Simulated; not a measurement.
TeWO (2H monolayer (Janus)), computed twice by G0W0.

The cell holds 3 atoms: 1 W, 1 O and 1 Te. Cell: a = 3.187 Å, b = 3.187 Å, c = 29.300 Å, α = 90.0°, β = 90.0°, γ = 120.0°. Vacuum lies along c.

```xyz
3
Lattice="3.1874 0.0000 0.0000 -1.5937 2.7604 0.0000 0.0000 0.0000 29.3000" Properties=species:S:1:pos:R:3
W     0.0000    1.8403   15.1012
O     1.5937    0.9201   16.1738
Te    1.5937    0.9201   13.1262
```

The structure was relaxed with PBE. The runs that relaxed it are not among those shown. Spin-orbit coupling is left out unless a run names it.

The first (start PBE, 6×6×1 mesh, 499 empty bands, screening to 90 eV, PAW set soft_1 files; 8 threads of Arm Neoverse V1, shared host) gave, on its mesh: starting gap 0.72 eV, G0W0 gap 1.24 eV, mean of 1 + 4πα/V (set by the cell height) 3.23, 3.5 min.

The second gave: starting gap 0.72 eV, G0W0 gap 1.24 eV, mean of 1 + 4πα/V (set by the cell height) 3.28, 42 s.

**Question.** What was changed in the input? Choose among start, files, mesh, bands and cutoff, frequency model or another key.

Changed: empty bands from 499 to 232 and screening cutoff (eV) from 90.0 to 54.0. The starting gap stayed, which rules out the functional and points to the GW step. Other changes could give like numbers; this is the one that was made.

Limits: not at the basis limit; coarse mesh for a sheet; no spin-orbit coupling.

[Paths, hosts, dates, memory and timing lines, banners, echoed tables and standing remarks are left out of the program output.]

[Logs are printed without paths, hosts, clocks, repeated set-up lines and the standing remarks that a program may print on its own settings, such as how far it seeks lower states.]

[Runs of the session that timed out or met a known fault of the program may be left out.]

[Cells called generated may have been cut or substituted from an entry of the Crystallography Open Database or the Materials Project.]

[Hosts, paths, dates, database ids (printed as entryN), source tags and the programs' standing remarks are cut or masked in the printed files.]
